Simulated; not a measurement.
# F-SnSn-F chair monolayer in a perpendicular field

Wanted: the out-of-plane response of the F-SnSn-F chair monolayer. A positive field points along +c.

Method: plane-wave DFT, PBE-D3(BJ), built-in PAW (set soft_1); PAW set soft_1.

**1. The structure**

The cell holds 4 atoms: 2 F and 2 Sn. Its edges and angles: a = 4.587 Å, b = 4.587 Å, c = 40.647 Å, α = 90.0°, β = 90.0°, γ = 120.0°. Vacuum lies along c.

**2. Relaxing the slab**

The starting cell is a guess, so the in-plane lattice and the atoms are relaxed first, with the slab cut off from its images along the normal.

input.yaml reads:

```yaml
crystal:
  lattice:
    - [4.587, 0.0, 0.0]
    - [-2.2935, 3.9724585272, 0.0]
    - [0.0, 0.0, 40.6466666668]
  atoms:
    - { symbol: F, position: [0.6666666667, 0.3333333333, 0.440380515] }
    - { symbol: Sn, position: [0.6666666667, 0.3333333333, 0.4886009513] }
    - { symbol: Sn, position: [0.3333333333, 0.6666666667, 0.5113990487] }
    - { symbol: F, position: [0.3333333333, 0.6666666667, 0.559619485] }
  periodic: [true, true, false]
kpoints:
  mp_grid: { grid: [12, 12, 1] }
hamiltonian:
  xc: pbe
  dispersion: d3bj
  pseudopotentials: { kind: paw, paw: { folder: soft_1 } }
scf:
  occupations: { method: fermi_dirac, width: 0.05 }
  convergence: { dr2_threshold: 1.0e-09 }
relax:
  f_tol: 0.004
  max_steps: 90
  cell: {}
output:
  write_potential: true
  write_density: true
  volumetric_format: npy
```

On the command line:

```console
dft run input.yaml --threads 2 --pin off --max-ram 3072MiB --backend cpu --events-out ev --progress --plain --runs-dir out
```

Numbers of over 12 decimals in the logs are rounded to 6 here.

Output:

```text
Warning: relax.cell: scf.convergence.dr2_threshold = 1e-9 eV is looser than the 1.8146884511e-10 eV advised for a relaxation that steers and ends on the stress (1e-10 eV for each atom of the cell: 4, times the square of relax.cell.stress_2d_tol = 0.05 N/m over 14.8 Å (the atoms' height at the walk's start and 5 Å past either face), 3.368e-2 GPa, over a crystal's default 0.05). What an SCF threshold leaves in a stress goes as its square root, and in the free energy as the threshold itself, and one threshold admits the most on a small cell: [figures from the program's tests cut] Set scf.convergence.dr2_threshold to 1.8146884511e-10 eV or tighter. [rest of the remark cut]
Engine: dft, aarch64-unknown-linux-gnu
Pseudopotentials: kind: paw
Pseudopotential: F, paw, valence charge 7, recommended cutoff 420 eV (normal), soft_1/F.paw
Pseudopotential: Sn, paw, valence charge 14, recommended cutoff 420 eV (normal), soft_1/Sn.paw
Functional definition: PBE
  parameter kappa = 0.804
  parameter beta = 0.066725
  exchange = pbe_x(kappa = kappa, mu = beta*pi^2/3)
  correlation = pbe_c(beta = beta)
Crystal: 4 atoms, lattice volume = 740.650 Å³
Basis set: ecut = 420 eV, 14625 PW (Γ), exchange–correlation on 64×64×576 points (8 copies of the dense FFT grid, shifted against one another)
Bands: 26, of which v1, the nominal top of the filled ones, is band 21 counted from 1 (20 counted from 0)
Symmetry: 12 space group operations
Space group: P-3m1 (ITA 164), of the structure as read, at distance tolerance 9.0e-5 Å
k-points: 19 of 144
Non-local potential: F, projectors of the file, l = 0: 2, l = 1: 2, l = 2: 1
Non-local potential: Sn, projectors of the file, l = 0: 2, l = 1: 2, l = 2: 2, l = 3: 1
PAW form: soft (Blöchl's): semilocal exchange-correlation on the pseudo side does not see the compensation charge
PAW one-centre angular grid: F, 110 points (default); XC on 64 Gauss nodes
PAW one-centre angular grid: Sn, 590 points (default); XC on 64 Gauss nodes
Initial density: superposition of atomic densities (neutral atoms: chi_scale 0, normalization atom)
Initial wavefunctions: pseudopotential atomic-orbital guess
Functional: x = pbe(κ = 0.804, μ = 0.219515), c = pbe(β = 0.066725)
SCF iter   1: F=—  HF=-13667.352923 eV  |F-HF|=—  |Δ(HF+E_count)|=         —  Δρ=3.04e-2  dr2=7.71e0  ethr=3.10e-3  ⟨swp⟩=13.6  Hψ=3425  notcnv=0
preconditioner: auto → LDOS  [metal: Δε(μ)=0.102 eV  Ē_g=9.982 eV  σ=0.050 eV  W_gap=0.47  n_scr=62 (ndim 8)  ℏωp=5.8 eV  f_vac=0.832  D(μ)=0.83/eV (n_scr^D=4)  β→1.0]
SCF iter   2: F=—  HF=-13667.744474 eV  |F-HF|=—  |Δ(HF+E_count)|=   3.92e-1  Δρ=4.91e-2  dr2=1.35e1  ethr=3.10e-3  ⟨swp⟩=6.4  Hψ=1702  notcnv=0  defer=6
SCF iter   3: F=—  HF=-13665.161399 eV  |F-HF|=—  |Δ(HF+E_count)|=    2.58e0  Δρ=6.22e-3  dr2=1.31e-1  ethr=3.10e-3  ⟨swp⟩=4.3  Hψ=1458  notcnv=0  defer=9
SCF iter   4: F=—  HF=-13665.194436 eV  |F-HF|=—  |Δ(HF+E_count)|=   3.30e-2  Δρ=3.35e-3  dr2=1.62e-1  ethr=3.11e-4  ⟨swp⟩=5.4  Hψ=1485  notcnv=0  defer=7
SCF iter   5: F=—  HF=-13665.154793 eV  |F-HF|=—  |Δ(HF+E_count)|=   3.96e-2  Δρ=1.32e-3  dr2=2.09e-2  ethr=3.11e-4  ⟨swp⟩=4.4  Hψ=808  notcnv=0  defer=7
SCF iter   6: F=—  HF=-13665.149679 eV  |F-HF|=—  |Δ(HF+E_count)|=   5.11e-3  Δρ=1.04e-4  dr2=7.60e-5  ethr=4.97e-5  ⟨swp⟩=3.2  Hψ=1075  notcnv=0  defer=8
SCF iter   7: F=—  HF=-13665.149721 eV  |F-HF|=—  |Δ(HF+E_count)|=   4.19e-5  Δρ=3.23e-5  dr2=5.87e-6  ethr=1.81e-7  ⟨swp⟩=4.8  Hψ=1446  notcnv=0  defer=8
SCF iter   8: F=—  HF=-13665.149717 eV  |F-HF|=—  |Δ(HF+E_count)|=   3.51e-6  Δρ=8.50e-6  dr2=5.02e-7  ethr=1.40e-8  ⟨swp⟩=2.8  Hψ=943  notcnv=0  defer=8
SCF iter   9: F=—  HF=-13665.149844 eV  |F-HF|=—  |Δ(HF+E_count)|=   1.27e-4  Δρ=2.75e-6  dr2=1.05e-7  ethr=1.20e-9  ⟨swp⟩=3.1  Hψ=1103  notcnv=0  defer=8
SCF iter  10: F=—  HF=-13665.149844 eV  |F-HF|=—  |Δ(HF+E_count)|=   6.26e-8  Δρ=4.17e-7  dr2=3.27e-9  ethr=2.49e-10  ⟨swp⟩=3.5  Hψ=999  notcnv=0  defer=8
SCF iter  11: F=-13665.149844 eV  HF=-13665.149844 eV  |F-HF|=1.00e-10  |Δ(HF+E_count)|=   2.04e-8  Δρ=1.18e-7  dr2=1.01e-10  ethr=2.38e-12  ⟨swp⟩=13.3  Hψ=4170  notcnv=0
SCF 1 converged in 11 iterations: F = -13665.149844 eV  dr2 = 1.01e-10
  greatest PAW one-centre occupation: 0.992 electrons in one spin orbital (limit 2), on the Sn atom at site 2 (counted from 0), in its partial waves of l = 2
relax step   1: F+E_penalty+E_count = -13665.14984444 eV  Δ(F+E_penalty+E_count) = +0.000e0 eV  max|allowed force component| = 2.626e-1 eV/Å  Δτ_max = 0.0000 Å  P = +2.416 N/m  Ω = 740.650 Å³  fix = [c, alpha, beta]  reactions: c +0.000 N/m  (11 SCF iters, accepted)
Crystal: 4 atoms, lattice volume = 774.381 Å³
Basis set: ecut = 420 eV, 15117 PW (Γ), exchange–correlation on 64×64×576 points (8 copies of the dense FFT grid, shifted against one another)
Initial density: handed on by an earlier stage of this run
Initial wavefunctions: those handed on with the density
iter 1 solved again at ethr=9.62e-4 eV; its pass at ethr=3.10e-3 eV (dr2=4.04e-1 eV) is discarded
SCF iter   1: F=—  HF=-13665.380561 eV  |F-HF|=—  |Δ(HF+E_count)|=         —  Δρ=1.20e-2  dr2=4.03e-1  ethr=9.62e-4  ⟨swp⟩=2.1  Hψ=4152  notcnv=0
preconditioner: auto → LDOS  [insulator: Δε(μ)=0.827 eV  Ē_g=17.340 eV  σ=0.050 eV  W_gap=0.73  n_scr=74 (ndim 8)  ℏωp=8.2 eV  f_vac=0.855  D(μ)=0.22/eV (n_scr^D=2)  ε∞_Penn≈1.2  β→1.0]
SCF iter   2: F=—  HF=-13665.456044 eV  |F-HF|=—  |Δ(HF+E_count)|=   7.55e-2  Δρ=1.10e-2  dr2=6.31e-1  ethr=9.59e-4  ⟨swp⟩=4.7  Hψ=1212  notcnv=0
SCF iter   3: F=—  HF=-13665.307954 eV  |F-HF|=—  |Δ(HF+E_count)|=   1.48e-1  Δρ=3.71e-3  dr2=6.65e-2  ethr=9.59e-4  ⟨swp⟩=4.0  Hψ=1356  notcnv=0  defer=13
SCF iter   4: F=—  HF=-13665.291874 eV  |F-HF|=—  |Δ(HF+E_count)|=   1.61e-2  Δρ=4.74e-4  dr2=9.87e-4  ethr=1.58e-4  ⟨swp⟩=3.0  Hψ=1125  notcnv=0  defer=13
SCF iter   5: F=—  HF=-13665.291811 eV  |F-HF|=—  |Δ(HF+E_count)|=   6.30e-5  Δρ=1.02e-4  dr2=2.85e-5  ethr=2.35e-6  ⟨swp⟩=3.9  Hψ=1142  notcnv=0  defer=13
SCF iter   6: F=—  HF=-13665.291778 eV  |F-HF|=—  |Δ(HF+E_count)|=   3.28e-5  Δρ=1.50e-5  dr2=7.04e-7  ethr=6.78e-8  ⟨swp⟩=3.1  Hψ=1002  notcnv=0  defer=13
SCF iter   7: F=—  HF=-13665.291909 eV  |F-HF|=—  |Δ(HF+E_count)|=   1.31e-4  Δρ=2.26e-6  dr2=2.08e-8  ethr=1.68e-9  ⟨swp⟩=3.3  Hψ=1095  notcnv=0  defer=13
SCF iter   8: F=—  HF=-13665.291909 eV  |F-HF|=—  |Δ(HF+E_count)|=   1.41e-7  Δρ=6.00e-7  dr2=1.70e-9  ethr=4.95e-11  ⟨swp⟩=3.2  Hψ=1166  notcnv=0  defer=13
SCF iter   9: F=-13665.291909 eV  HF=-13665.291909 eV  |F-HF|=3.30e-9  |Δ(HF+E_count)|=   4.04e-8  Δρ=1.13e-7  dr2=5.36e-11  ethr=2.38e-12  ⟨swp⟩=13.2  Hψ=4076  notcnv=0
[...]
SCF iter   8: F=-13665.399821 eV  HF=-13665.399821 eV  |F-HF|=4.32e-9  |Δ(HF+E_count)|=   3.37e-8  Δρ=2.65e-7  dr2=3.72e-10  ethr=2.38e-12  ⟨swp⟩=12.8  Hψ=3974  notcnv=0
SCF 3 converged in 8 iterations: F = -13665.399821 eV  dr2 = 3.72e-10
relax step   3: F+E_penalty+E_count = -13665.39982097 eV  Δ(F+E_penalty+E_count) = -1.079e-1 eV  max|allowed force component| = 9.454e-2 eV/Å  Δτ_max = 0.0016 Å  P = +0.935 N/m  Ω = 817.930 Å³  energy of the carried Pulay correction = -9.880e-3 eV  fix = [c, alpha, beta]  reactions: c +0.000 N/m  (8 SCF iters, accepted)
[...]
relax step   4: F+E_penalty+E_count = -13665.41924763 eV  Δ(F+E_penalty+E_count) = -1.943e-2 eV  max|allowed force component| = 2.458e-2 eV/Å  Δτ_max = 0.0113 Å  P = +0.136 N/m  Ω = 843.300 Å³  energy of the carried Pulay correction = -1.291e-2 eV  fix = [c, alpha, beta]  reactions: c +0.000 N/m  (7 SCF iters, accepted)
[...]
relax step   5: F+E_penalty+E_count = -13665.41934930 eV  Δ(F+E_penalty+E_count) = -1.017e-4 eV  max|allowed force component| = 4.268e-3 eV/Å  Δτ_max = 0.0040 Å  P = +0.009 N/m  Ω = 847.461 Å³  energy of the carried Pulay correction = -1.340e-2 eV  fix = [c, alpha, beta]  reactions: c +0.000 N/m  (6 SCF iters, accepted)
[...]
relax step   6: F+E_penalty+E_count = -13665.41931601 eV  Δ(F+E_penalty+E_count) = +3.329e-5 eV  max|allowed force component| = 1.410e-3 eV/Å  Δτ_max = 0.0003 Å  P = -0.000 N/m  Ω = 847.772 Å³  energy of the carried Pulay correction = -1.344e-2 eV  fix = [c, alpha, beta]  reactions: c -0.000 N/m  (5 SCF iters, accepted)
[...]
relax step   7: F+E_penalty+E_count = -13665.45986139 eV  Δ(F+E_penalty+E_count) = -4.055e-2 eV  max|allowed force component| = 6.102e-3 eV/Å  Δτ_max = 0.0000 Å  P = +0.404 N/m  Ω = 847.772 Å³  fix = [c, alpha, beta]  reactions: c +0.000 N/m  stress off target by 4.04e-1 N/m on what of the cell is left free  SCF on the basis re-selected at this cell (its energy is not comparable with the rows above)  (7 SCF iters)
[...]
relax step   8: F+E_penalty+E_count = -13665.46419093 eV  Δ(F+E_penalty+E_count) = -4.330e-3 eV  max|allowed force component| = 7.702e-3 eV/Å  Δτ_max = 0.0106 Å  P = +0.117 N/m  Ω = 863.936 Å³  energy of the carried Pulay correction = -2.035e-3 eV  fix = [c, alpha, beta]  reactions: c +0.000 N/m  (7 SCF iters, accepted)
[...]
relax step   9: F+E_penalty+E_count = -13665.46322928 eV  Δ(F+E_penalty+E_count) = +9.616e-4 eV  max|allowed force component| = 1.092e-3 eV/Å  Δτ_max = 0.0050 Å  P = -0.049 N/m  Ω = 873.993 Å³  energy of the carried Pulay correction = -3.497e-3 eV  fix = [c, alpha, beta]  reactions: c -0.000 N/m  (7 SCF iters, accepted)
iter 1 solved again at ethr=5.23e-7 eV; its pass at ethr=3.10e-3 eV (dr2=2.20e-4 eV) is discarded
SCF iter   1: F=—  HF=-13665.466529 eV  |F-HF|=—  |Δ(HF+E_count)|=         —  Δρ=7.07e-5  dr2=6.21e-6  ethr=5.23e-7  ⟨swp⟩=5.2  Hψ=5606  notcnv=0
preconditioner: auto → LDOS  [insulator: Δε(μ)=0.493 eV  Ē_g=7.905 eV  σ=0.050 eV  W_gap=0.72  n_scr=74 (ndim 8)  ℏωp=5.3 eV  f_vac=0.857  D(μ)=0.23/eV (n_scr^D=2)  ε∞_Penn≈1.5  β→1.0]
SCF iter   2: F=—  HF=-13665.467046 eV  |F-HF|=—  |Δ(HF+E_count)|=   5.17e-4  Δρ=5.18e-5  dr2=1.42e-5  ethr=1.48e-8  ⟨swp⟩=3.2  Hψ=1080  notcnv=0
SCF iter   3: F=—  HF=-13665.467040 eV  |F-HF|=—  |Δ(HF+E_count)|=   6.51e-6  Δρ=2.55e-5  dr2=4.22e-6  ethr=1.48e-8  ⟨swp⟩=3.2  Hψ=1001  notcnv=0
SCF iter   4: F=—  HF=-13665.467055 eV  |F-HF|=—  |Δ(HF+E_count)|=   1.49e-5  Δρ=6.72e-6  dr2=2.93e-7  ethr=1.00e-8  ⟨swp⟩=2.9  Hψ=899  notcnv=0
SCF iter   5: F=—  HF=-13665.467055 eV  |F-HF|=—  |Δ(HF+E_count)|=   1.49e-7  Δρ=2.17e-6  dr2=2.49e-8  ethr=6.97e-10  ⟨swp⟩=2.3  Hψ=766  notcnv=0
SCF iter   6: F=-13665.467055 eV  HF=-13665.467055 eV  |F-HF|=3.24e-10  |Δ(HF+E_count)|=   2.44e-8  Δρ=4.59e-7  dr2=9.61e-10  ethr=2.38e-12  ⟨swp⟩=16.7  Hψ=5168  notcnv=0
SCF 10 converged in 6 iterations: F = -13665.467055 eV  dr2 = 9.61e-10
relax step  10: F+E_penalty+E_count = -13665.46705479 eV  Δ(F+E_penalty+E_count) = -3.826e-3 eV  max|allowed force component| = 5.342e-4 eV/Å  Δτ_max = 0.0000 Å  P = -0.031 N/m  Ω = 873.993 Å³  fix = [c, alpha, beta]  reactions: c -0.000 N/m  stress off target by 3.14e-2 N/m on what of the cell is left free  SCF on the basis re-selected at this cell (its energy is not comparable with the rows above)  (6 SCF iters)
basis re-selected at this cell: Δ(F+E_penalty+E_count) = -3.826e-3 eV, ΔP = +0.017 N/m vs the last step (what re-selecting the basis moved, of the pressure what is left beyond the Pulay correction that the steps carried, after the strain that the cell walked since its last selection, with what the two solves' SCF thresholds leave and, on support functions, any second-order correction that the steps lacked; it is no m [...]
WARN: The output density's exchange-correlation potential varies sharply where the density is thin. Do not read a vacuum level from v_tot or v_xc, or from such a field of the output density. On a cell that repeats whose density bears no net charge and no dipole along the vacuum's axis use v_es (v_loc + v_h of the components); under efield.dipole_correction with no amplitude use v_es + v_field, which holds any externa [...]
SCF converged after 6 iterations
Free energy (F): -13665.467055 eV
Harris-Foulkes:  -13665.467055 eV  (|F-HF|=3.24e-10)
Internal energy: -13665.465067 eV  (E = F + TS)
E sigma→0 (E₀):  -13665.466061 eV
Entropy (-TS):   -0.001988 eV (-0.497 meV/atom)
Fermi energy:    -6.880655 eV
--- Per-component energies (eV) ---
  E_band       = -873.162196
  E_kinetic    = 727.278866
  E_local      = -68405.587678  (includes V_loc(G=0)·N_el)
  E_nonlocal   = 463.804436
  E_hartree    = 33744.407174
  E_xc         = -402.948908
  E_vxc        = -354.128273  (∫ρ·V_xc dr)
  E_paw        = -9149.114751  (= ΣΔE_a)
  E_vpaw       = -793.343261  (= ΣTr[D̂ρ^β])
  E_aug_tail   = 0.001973  (compensation charges beyond the density's cutoff)
  E_ewald      = 29357.005791
  E_disp       = -0.311970  (pairwise vdW)
  E_smearing   = -0.001988  (= −TS)
  E_closure    = -0.000000  (closes the sum)
  Σ components = -13665.467055   (vs F -13665.467055, Δ=0.00e0)
--- Forces (eV/Å), atoms counted from 1 ---
  atom   1  F      0.00000000    -0.00000000     0.00053423
  atom   2  Sn     0.00000000    -0.00000000    -0.00039165
  atom   3  Sn     0.00000000     0.00000000     0.00039165
  atom   4  F     -0.00000000     0.00000000    -0.00053423
  max |Σ_I F_I| component: 1.16e-18 eV/Å
--- 2D stress c σ (N/m, compression-positive) ---
       -0.031435      -0.000000       0.000000
       -0.000000      -0.031435       0.000000
        0.000000       0.000000      -0.000000
  P = ½ c Tr σ = -0.0314 N/m
--- Band table (eV; the first three rows and the last of 19) ---
  k-point 0: bands = [... 17 lower, -10.2152, -10.2152, -7.6809, -6.9268, -6.9268, -5.0708, -3.5455, -3.5455, ... 1 higher]
  k-point 1: bands = [... 17 lower, -10.2144, -10.2064, -8.1730, -7.0114, -6.4336, -5.0078, -3.5642, -3.3532, ... 1 higher]
  k-point 2: bands = [... 17 lower, -10.2126, -10.1838, -8.8057, -7.2106, -5.8661, -4.8406, -3.4233, -2.8359, ... 1 higher]
  k-point 18: bands = [... 17 lower, -10.2383, -9.9405, -9.9405, -8.4961, -3.1486, -3.1486, -2.7450, -2.7450, ... 1 higher]
  the weakly bound empty levels are not read free of the cell's end (no_gap_told)
--- Relaxed structure (8 steps of the walk, 8 accepted, 2 SCFs on fresh bases) ---
  F+E_penalty+E_count = -13665.46705479 eV   max|allowed force component| = 5.342e-4 eV/Å   (the final SCF, on the basis selected at the relaxed cell)
  cell:  # Å, volume = 873.9926 Å³
    - [4.982830, 0, 0]
    - [-2.491415, 4.315257, 0]
    - [0, 0, 40.6466666668]
  atoms:
    - { symbol: F, position: [0.666667, 0.333333, 0.445134] }
    - { symbol: Sn, position: [0.666667, 0.333333, 0.493402] }
    - { symbol: Sn, position: [0.333333, 0.666667, 0.506598] }
    - { symbol: F, position: [0.333333, 0.666667, 0.554866] }
```

Elapsed: 1.8 min, on 2 threads of Arm Neoverse V2, shared host; peak memory 1.1 GiB.

The steps of the relaxation:

```
step  energy less that of the first step (eV)  largest force component (eV/Å)  volume (Å³)
   1                                   0.0000                          0.2626       740.65
   2                                  -0.1421                          0.2451       774.38
   3                                  -0.2500                          0.0945       817.93
   4                                  -0.2694                          0.0246       843.30
   5                                  -0.2695                          0.0043       847.46
   6                                  -0.2695                          0.0014       847.77
  7*                                  -0.3100                          0.0061       847.77
   8                                  -0.3143                          0.0077       863.94
   9                                  -0.3134                          0.0011       873.99
 10*                                  -0.3172                          0.0005       873.99
```

Relaxation steps marked * repeat the geometry before them on a plane-wave basis chosen anew for their cell, so energy and pressure can jump there.

The run keeps the 12 symmetry operations that it works with, so distortions that break them were not tested.

```
cell as run  before  after  change
      a (Å)   4.587  4.983  +8.6 %
      b (Å)   4.587  4.983  +8.6 %
```

The atoms that moved most (Å, along periodic axes as changes of fractional coordinates times the final cell, across vacuum about the mean position):

```
atom     dx     dy      dz  length
 Sn3  0.000  0.000  -0.195   0.195
 Sn2  0.000  0.000   0.195   0.195
  F1  0.000  0.000   0.193   0.193
  F4  0.000  0.000  -0.193   0.193
```

Final coordinates:

```xyz
4
Lattice="4.9828 0.0000 0.0000 -2.4914 4.3153 0.0000 0.0000 0.0000 40.6467" Properties=species:S:1:pos:R:3
F     2.4914    1.4384   18.0932
Sn    2.4914    1.4384   20.0552
Sn    0.0000    2.8768   20.5915
F     0.0000    2.8768   22.5535
```

This step gave:

```yaml
energy_at_zero_smearing: -13665.4661 eV
```

The lattice constant a goes from 4.587 to 4.983 Å.

(Part 1 of 2 ends here.)

[Logs are printed without paths, hosts, clocks, repeated set-up lines and the standing remarks that a program may print on its own settings, such as how far it seeks lower states.]

[Hosts, paths, dates, database ids (printed as entryN), source tags and the programs' standing remarks are cut or masked in the printed files.]

[Maps of the electrostatic potential energy from the program leave out the sawtooth potential of an applied field or a dipole correction, so their vacuum need not be flat; planar profiles and work functions include it.]
